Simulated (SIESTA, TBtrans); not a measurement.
# Transport through 1,2-ethanediamine between adatoms on two Cu(111) faces, 3 x 3 cell, first of a series, part 2 of 2

Aim: the trend of the conductance over a series that starts from 1,2-ethanediamine between adatoms on two Cu(111) faces, 3 x 3 cell. The current runs along the third cell vector; the first and last atoms are layers of the leads.

SIESTA 5.4.2 and TBtrans 5.4.2; PBE, numerical atomic orbitals (SZP), PseudoDojo norm-conserving files converted to PSML; Green functions with half-infinite leads (the session's first sound run).

So far, conductance (G₀): step 4 (transmission at zero bias, 86 atoms, case carbon atoms 2) 0.0159; step 6 (92 atoms, case carbon atoms 4) 0.00222. Also open channels of the lead: step 4 7.31.

In doubt: a PseudoDojo file used here is known to give poor structures and forces (steps 4, 6, 8, 9, 10), which bears on pressures, cells, forces and phonons.

## (8) T(E) at 0 V, 98 atoms, case carbon atoms 6

This step: PBE, numerical atomic orbitals (SZP), PseudoDojo norm-conserving files converted to PSML; Hamiltonian of the periodic cell between leads' self-energies (TBtrans 5.4.2).

TBT.fdf reads:

```
TS.Voltage 0 eV
TBT.HS DEV.TSHS
%block TBT.k
  4 0 0 0.0
  0 4 0 0.0
  0 0 1 0.0
%endblock TBT.k
%block TBT.Contour.line
  from -1.02 eV to 1.02 eV
  delta 0.04 eV
  method mid-rule
%endblock TBT.Contour.line
TBT.T.Bulk true
TBT.DOS.Gf true
TBT.T.Eig 3
TBT.Elecs.Eta 0.0001 eV
%include DEV.fdf
```

Run with:

```console
$ OMP_NUM_THREADS=1 mpirun -n 4 tbtrans TBT.fdf > s2.tbt0.out
```

Wall time 9.5 min (4 MPI ranks of Arm Neoverse V1, shared host); peak memory 0.43 GiB.

One spin. The transmission by energy, zero at the Fermi level:

| energy (eV) | transmission |
| --- | --- |
| -1.000 | 4.3e-5 |
| -0.960 | 4.4e-5 |
| -0.880 | 4.7e-5 |
| -0.840 | 4.8e-5 |
| -0.800 | 4.9e-5 |
| -0.720 | 8.9e-5 |
| -0.680 | 1.1e-4 |
| -0.640 | 9.0e-5 |
| -0.560 | 6.0e-5 |
| -0.520 | 5.7e-5 |
| -0.440 | 5.9e-5 |
| -0.400 | 6.1e-5 |
| -0.360 | 6.3e-5 |
| -0.280 | 7.0e-5 |
| -0.240 | 7.5e-5 |
| -0.200 | 8.1e-5 |
| -0.120 | 9.9e-5 |
| -0.080 | 1.2e-4 |
| -0.040 | 1.7e-4 |
| 0.000 | 1.3e-4 |
| 0.040 | 7.1e-5 |
| 0.080 | 5.8e-5 |
| 0.120 | 5.4e-5 |
| 0.200 | 5.5e-5 |
| 0.240 | 5.6e-5 |
| 0.280 | 5.8e-5 |
| 0.360 | 6.3e-5 |
| 0.400 | 6.6e-5 |
| 0.440 | 6.9e-5 |
| 0.520 | 7.6e-5 |
| 0.560 | 8.0e-5 |
| 0.640 | 8.9e-5 |
| 0.680 | 9.4e-5 |
| 0.720 | 1.0e-4 |
| 0.800 | 1.2e-4 |
| 0.840 | 1.3e-4 |
| 0.880 | 1.4e-4 |
| 0.960 | 8.7e-5 |
| 1.000 | 8.8e-5 |

The conductance is 1.2e-4 G0, 0.0073 times that of the case carbon atoms 2. That is a thermal mean; T at the Fermi level itself gives 1.3e-4 G0, and T(E) is not smooth near it. At the Fermi level one eigenchannel carries it, with T = 1.3e-4 (means over the transverse mesh).

## (9) Self-consistent junction, 0 V, 104 atoms, case carbon atoms 8

This step: PBE, numerical atomic orbitals (SZP), PseudoDojo norm-conserving files converted to PSML; periodic run of the junction (SIESTA 5.4.2).

System of this step: 1,8-octanediamine between adatoms on two Cu(111) faces, 3 x 3 cell. The cell holds 104 atoms: 74 Cu, 20 H, 2 N and 8 C. Its edges and angles: a = 7.722 Å, b = 7.722 Å, c = 31.798 Å, α = 90.0°, β = 90.0°, γ = 60.0°. Regions: left electrode layer, 27 atoms (27 Cu); scattering region, 50 atoms (20 Cu, 20 H, 2 N and 8 C); right electrode layer, 27 atoms (27 Cu). The structure's axis is c.

Changed here: carbon atoms 8.

DEV.fdf reads:

```
SystemLabel DEV
NumberOfAtoms 104
NumberOfSpecies 4
%block ChemicalSpeciesLabel
  1 29 Cu
  2 1 H
  3 7 N
  4 6 C
%endblock ChemicalSpeciesLabel
LatticeConstant 1.0 Ang
%block LatticeVectors
  7.721606 0.000000 0.000000
  3.860803 6.687107 0.000000
  0.000000 0.000000 31.797976
%endblock LatticeVectors
AtomicCoordinatesFormat Ang
%block AtomicCoordinatesAndAtomicSpecies
  0.000000 0.000000 1.050777 1
  1.286934 2.229036 1.050777 1
  2.573869 4.458071 1.050777 1
  2.573869 0.000000 1.050777 1
  3.860803 2.229036 1.050777 1
  5.147737 4.458071 1.050777 1
  5.147737 0.000000 1.050777 1
  6.434672 2.229036 1.050777 1
  7.721606 4.458071 1.050777 1
  1.286934 0.743012 3.152332 1
  2.573869 2.972048 3.152332 1
  3.860803 5.201083 3.152332 1
  3.860803 0.743012 3.152332 1
  5.147737 2.972048 3.152332 1
  6.434672 5.201083 3.152332 1
  6.434672 0.743012 3.152332 1
  7.721606 2.972048 3.152332 1
  9.008540 5.201083 3.152332 1
  2.573869 1.486024 5.253887 1
  3.860803 3.715059 5.253887 1
  5.147737 5.944095 5.253887 1
  5.147737 1.486024 5.253887 1
  6.434672 3.715059 5.253887 1
  7.721606 5.944095 5.253887 1
  7.721606 1.486024 5.253887 1
  9.008540 3.715059 5.253887 1
  10.295475 5.944095 5.253887 1
  3.860803 2.229036 7.145287 1
  2.138112 1.281013 8.162052 2
  2.009908 2.895211 8.352370 2
[... 68 atom lines left out ...]
  5.147737 1.486024 30.747199 1
  6.434672 3.715059 30.747199 1
  7.721606 5.944095 30.747199 1
  7.721606 1.486024 30.747199 1
  9.008540 3.715059 30.747199 1
  10.295475 5.944095 30.747199 1
%endblock AtomicCoordinatesAndAtomicSpecies
XC.Functional GGA
XC.Authors PBE
PAO.BasisSize SZP
PAO.EnergyShift 0.01 Ry
PAO.SplitNorm 0.15
Mesh.Cutoff 300 Ry
ElectronicTemperature 300 K
Spin non-polarized
MaxSCFIterations 200
SCF.MustConverge true
SCF.DM.Tolerance 0.0001
SCF.H.Tolerance 0.001 eV
SCF.Mixer.Method Pulay
SCF.Mixer.Weight 0.05
SCF.Mixer.History 10
WriteMullikenPop 1
%block kgrid.MonkhorstPack
  4 0 0 0.0
  0 4 0 0.0
  0 0 2 0.0
%endblock kgrid.MonkhorstPack
%block TS.Elecs
  Left
  Right
%endblock TS.Elecs
%block TS.Elec.Left
  HS ELEC.TSHS
  chemical-potential Left
  semi-inf-direction -A3
  electrode-position 1
  bulk false
  Eta 0.0001 eV
  Out-of-core true
  tbt.Out-of-core false
%endblock TS.Elec.Left
%block TS.Elec.Right
  HS ELEC.TSHS
  chemical-potential Right
  semi-inf-direction +A3
  electrode-position end -1
  bulk false
  Eta 0.0001 eV
  Out-of-core true
  tbt.Out-of-core false
%endblock TS.Elec.Right
%block TS.ChemPots
  Left
  Right
%endblock TS.ChemPots
%block TS.ChemPot.Left
  mu V/2
  contour.eq
    begin
      C-Left
      T-Left
    end
%endblock TS.ChemPot.Left
%block TS.Contour.C-Left
  part circle
  from -130.0 eV + V/2 to -10 kT + V/2
  points 40
  method g-legendre
%endblock TS.Contour.C-Left
%block TS.Contour.T-Left
  part tail
  from prev to inf
  points 10
  method g-fermi
%endblock TS.Contour.T-Left
%block TS.ChemPot.Right
  mu -V/2
  contour.eq
    begin
      C-Right
      T-Right
    end
%endblock TS.ChemPot.Right
%block TS.Contour.C-Right
  part circle
  from -130.0 eV - V/2 to -10 kT - V/2
  points 40
  method g-legendre
%endblock TS.Contour.C-Right
%block TS.Contour.T-Right
  part tail
  from prev to inf
  points 10
  method g-fermi
%endblock TS.Contour.T-Right
TS.Elecs.Neglect.Principal true
TS.Contours.Eq.Pole 2.5 eV
%block TS.Contours.nEq
  neq
%endblock TS.Contours.nEq
%block TS.Contour.nEq.neq
  part line
  from -|V|/2 - 5 kT to |V|/2 + 5 kT
  delta 0.02 eV
  method mid-rule
%endblock TS.Contour.nEq.neq
SaveElectrostaticPotential true
DM.UseSaveDM true
SolutionMethod diagon
TS.HS.Save true
```

Atom lines that are left out differ too.

Run with:

```console
$ OMP_NUM_THREADS=1 mpirun -n 4 siesta DEV.fdf > s3.scf0.out
```

It took 21 min on 4 MPI ranks; peak memory 1.5 GiB.

The largest force on an atom between the electrode layers is 2.6 eV/Å, so this geometry lies well off its minimum at this level.

## (10) Transmission at zero bias, 104 atoms, case carbon atoms 8

This step: PBE, numerical atomic orbitals (SZP), PseudoDojo norm-conserving files converted to PSML; Hamiltonian of the periodic cell between leads' self-energies (TBtrans 5.4.2).

TBT.fdf is that of step 8.

Run with:

```console
$ OMP_NUM_THREADS=1 mpirun -n 4 tbtrans TBT.fdf > s3.tbt0.out
```

Elapsed: 9.5 min, on 4 MPI ranks; peak memory 0.43 GiB.

One spin. Table of transmission by energy, zero at the Fermi level:

| energy (eV) | transmission |
| --- | --- |
| -1.000 | 1.4e-7 |
| -0.920 | 1.7e-7 |
| -0.880 | 1.9e-7 |
| -0.800 | 2.4e-7 |
| -0.720 | 6.6e-7 |
| -0.680 | 8.6e-7 |
| -0.640 | 6.7e-7 |
| -0.600 | 4.9e-7 |
| -0.520 | 4.3e-7 |
| -0.440 | 4.8e-7 |
| -0.360 | 5.7e-7 |
| -0.320 | 6.3e-7 |
| -0.240 | 7.9e-7 |
| -0.160 | 1.0e-6 |
| -0.120 | 1.3e-6 |
| -0.040 | 2.8e-6 |
| 0.000 | 2.2e-6 |
| 0.040 | 1.0e-6 |
| 0.120 | 7.4e-7 |
| 0.160 | 7.3e-7 |
| 0.240 | 7.9e-7 |
| 0.320 | 9.1e-7 |
| 0.360 | 9.8e-7 |
| 0.440 | 1.2e-6 |
| 0.520 | 1.4e-6 |
| 0.600 | 1.7e-6 |
| 0.640 | 1.9e-6 |
| 0.720 | 2.4e-6 |
| 0.800 | 3.1e-6 |
| 0.880 | 4.4e-6 |
| 0.920 | 3.0e-6 |
| 1.000 | 2.6e-6 |

The conductance is 1.8e-6 G0, 1.1e-4 times that of the case carbon atoms 2. That is a thermal mean; T at the Fermi level itself gives 2.2e-6 G0, and T(E) is not smooth near it. At the Fermi level one eigenchannel carries it, with T = 2.2e-6 (means over the transverse mesh).

## (11) Comparing the runs

The runs compared:

| case | conductance (G₀) |
| --- | --- |
| carbon atoms 2 | 0.01593 |
| carbon atoms 4 | 0.002218 |
| carbon atoms 6 | 1.17e-4 |
| carbon atoms 8 | 1.82e-6 |

The runs together. Table of transmission by energy, zero at the Fermi level:

| energy (eV) | carbon atoms 2 | carbon atoms 4 | carbon atoms 6 | carbon atoms 8 |
| --- | --- | --- | --- | --- |
| -1.000 | 0.00802 | 0.00125 | 4.3e-5 | 1.4e-7 |
| -0.920 | 0.00796 | 0.00123 | 4.5e-5 | 1.7e-7 |
| -0.800 | 0.00818 | 0.00124 | 4.9e-5 | 2.4e-7 |
| -0.680 | 0.0181 | 0.00301 | 1.1e-4 | 8.6e-7 |
| -0.600 | 0.0125 | 0.00197 | 7.0e-5 | 4.9e-7 |
| -0.520 | 0.00841 | 0.00123 | 5.7e-5 | 4.3e-7 |
| -0.400 | 0.00865 | 0.00123 | 6.1e-5 | 5.2e-7 |
| -0.280 | 0.00987 | 0.00138 | 7.0e-5 | 7.1e-7 |
| -0.200 | 0.0111 | 0.00155 | 8.1e-5 | 9.0e-7 |
| -0.120 | 0.0137 | 0.00189 | 9.9e-5 | 1.3e-6 |
| -0.040 | 0.0247 | 0.00346 | 1.7e-4 | 2.8e-6 |
| 0.000 | 0.0196 | 0.00276 | 1.3e-4 | 2.2e-6 |
| 0.120 | 0.00545 | 7.1e-4 | 5.4e-5 | 7.4e-7 |
| 0.200 | 0.00558 | 7.2e-4 | 5.5e-5 | 7.6e-7 |
| 0.280 | 0.00594 | 7.5e-4 | 5.8e-5 | 8.5e-7 |
| 0.400 | 0.00663 | 8.2e-4 | 6.6e-5 | 1.1e-6 |
| 0.520 | 0.00752 | 9.1e-4 | 7.6e-5 | 1.4e-6 |
| 0.600 | 0.00823 | 9.7e-4 | 8.4e-5 | 1.7e-6 |
| 0.680 | 0.00907 | 0.00105 | 9.4e-5 | 2.1e-6 |
| 0.800 | 0.0106 | 0.00120 | 1.2e-4 | 3.1e-6 |
| 0.880 | 0.0119 | 0.00131 | 1.4e-4 | 4.4e-6 |
| 0.920 | 0.00550 | 6.5e-4 | 9.6e-5 | 3.0e-6 |
| 1.000 | 0.00527 | 6.0e-4 | 8.8e-5 | 2.6e-6 |

## (12) Trend over the series

This step: conductance over a series of junctions (SIESTA post-processed).

The members are gathered to read the trend.

Table of conductance by carbon atoms:

| carbon atoms | conductance (G0 = 2e²/h, a cell) |
| --- | --- |
| 2.00 | 0.0159 |
| 4.00 | 0.00222 |
| 6.00 | 1.2e-4 |
| 8.00 | 1.8e-6 |

## (13) Outcome

```
conductance, carbon atoms 2 : 0.0159 G₀
conductance, carbon atoms 8 : 1.8e-6 G₀
```

What this shows: The conductance goes from 0.0159 to 1.8e-6 G0 as the number of carbon atoms goes from 2 to 8, falling at every step. Members with gauche bonds break the series, and too few are left for a fit. The geometry stands as built, unrelaxed; at zero bias the first case bears forces up to 2.3 eV/Å on atoms away from the electrode layers. Semilocal functionals misplace molecular levels, as a rule towards the Fermi level. The lower face lies in the electrode layer itself, so the junction's own Hamiltonian is kept there and the leads enter by their self-energies alone. The chain of the case carbon atoms 8 holds at least one gauche torsion along the backbone. In the case carbon atoms 4 T(E) doesn't run one way near the Fermi level; it lies from 7.6e-4 to 0.0035 within 0.08 eV. The transverse mesh and the energy step were not refined, so the conductance is not shown to be converged. Of the session's 16 records, 6 are not shown: repeated electrode runs and relaxations, cycles of the same form as earlier ones, some side tests of settings, or summaries that rest on unsound runs.

[Logs are printed without paths, hosts, clocks, repeated set-up lines and the standing remarks that a program may print on its own settings, such as how far it seeks lower states.]

[Hosts, paths, dates, database ids (printed as entryN), source tags and the programs' standing remarks are cut or masked in the printed files.]
